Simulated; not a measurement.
### Simulated STM of 1T-MnSeTe, 2 layers, AA

The cell holds 6 atoms: 2 Te, 2 Mn and 2 Se. Cell: a = 3.441 Å, b = 3.441 Å, c = 25.969 Å, α = 90.0°, β = 90.0°, γ = 120.0°. Vacuum lies along c.

```
method                                                                : plane-wave DFT, LDA, built-in PAW; Tersoff-Hamann images (and 1 further level or step)
program                                                               : unnamed code
settings of one run                                                   : cutoff 420 eV, 18×18×1 k-mesh, smearing width 0.05 eV, collinear spin, surface 1T-MnSeTe, 2 layers, AA, biases (-0.8, -2, -3, 0.8, 2, 3) V, heights (3, 4.5) Å, starting moments -0.04 2.21 -0.04 -0.04 2.32 -0.04 μB
cost                                                                  : 4 runs, 25 min in all on 4 threads of Arm Neoverse N1, shared host (the runs of this entry)
notes                                                                 : The run is spin-polarised, with a total moment of 4.63 μB a cell (absolute 5.24). The program’s warnings: xc potential rough in thin density. Spin-orbit coupling is left out, which matters for the bands of elements this heavy.
work function                                                         : 5.27 eV
filled states, sample bias -0.8 V, setpoint the mean density at 3 Å   : corrugation 0.27 Å, highest over Se
filled states, sample bias -0.8 V, setpoint the mean density at 4.5 Å : corrugation 0.074 Å, highest over Se
filled states, sample bias -2 V, setpoint the mean density at 3 Å     : corrugation 0.39 Å, highest over Se
filled states, sample bias -2 V, setpoint the mean density at 4.5 Å   : corrugation 0.11 Å, highest over Se
filled states, sample bias -3 V, setpoint the mean density at 3 Å     : corrugation 0.43 Å, highest over Se
filled states, sample bias -3 V, setpoint the mean density at 4.5 Å   : corrugation 0.13 Å, highest over Se
empty states, sample bias +0.8 V, setpoint the mean density at 3 Å    : corrugation 0.31 Å, highest over Se
empty states, sample bias +0.8 V, setpoint the mean density at 4.5 Å  : corrugation 0.086 Å, highest over Se
empty states, sample bias +2 V, setpoint the mean density at 3 Å      : corrugation 0.21 Å, highest over Se
empty states, sample bias +2 V, setpoint the mean density at 4.5 Å    : corrugation 0.051 Å, highest over Se
empty states, sample bias +3 V, setpoint the mean density at 3 Å      : corrugation 0.17 Å, highest over Se
empty states, sample bias +3 V, setpoint the mean density at 4.5 Å    : corrugation 0.047 Å, highest over Se
```

The bright spots lie over Se in the filled states and over Se in the empty states, with corrugations from 0.047 to 0.43 Å. Between 3 and 5 Å the density falls as exp(−2κz) with κ from 1.10 to 1.35 Å⁻¹, so the current drops by a factor of 9.0 to 15 per ångström.

[Logs are printed without paths, hosts, clocks, repeated set-up lines and the standing remarks that a program may print on its own settings, such as how far it seeks lower states.]

[Hosts, paths, dates, database ids (printed as entryN), source tags and the programs' standing remarks are cut or masked in the printed files.]
